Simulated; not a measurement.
Records of electronic-structure calculations.

```
Surface bands of Ge(111)-(1x1)-Tl, top site, H below
1.0
     4.00222    0.00000    0.00000
    -2.00111    3.46603    0.00000
     0.00000    0.00000   36.03816
H Ge Tl
1 10 1
Direct
  0.00000 0.00000 0.24814
  0.00000 0.00000 0.29136
  0.66667 0.33333 0.31403
  0.66667 0.33333 0.38203
  0.33333 0.66667 0.40470
  0.33333 0.66667 0.47379
  0.00000 0.00000 0.49804
  0.00000 0.00000 0.56712
  0.66667 0.33333 0.59158
  0.66667 0.33333 0.66065
  0.33333 0.66667 0.68714
  0.33333 0.66667 0.76837
# method: plane-wave DFT, PBE, built-in PAW (and 2 further levels or steps)
# program: unnamed code
# settings of one run: cutoff 420 eV, 12×12×1 k-mesh, smearing width 0.05 eV, surface Ge(111)-(1x1)-Tl, top site, H below, PAW set soft 2
# cost: 5 runs, 40 min in all on 4 threads of Arm Neoverse V1, shared host (the runs of this entry)
# notes: The program’s warnings: xc potential rough in thin density. The in-plane lattice is held at a typed value, so part of the relaxation answers the strain against the functional’s own lattice constant. Image-potential states are missing at this level, since the potential falls off too fast in the vacuum.
# work function, upper face: 4.23 eV
# work function, lower face: 4.45 eV
# largest split over 2k that stays linear in k: 0.808 eV Å
# level with weight on the outer layers nearest the Fermi level at K: -0.218 eV
# level with weight on the outer layers nearest the Fermi level at M: -0.545 eV
```

[Logs are printed without paths, hosts, clocks, repeated set-up lines and the standing remarks that a program may print on its own settings, such as how far it seeks lower states.]

[Hosts, paths, dates, database ids (printed as entryN), source tags and the programs' standing remarks are cut or masked in the printed files.]

[Maps of the electrostatic potential energy from the program leave out the sawtooth potential of an applied field or a dipole correction, so their vacuum need not be flat; planar profiles and work functions include it.]
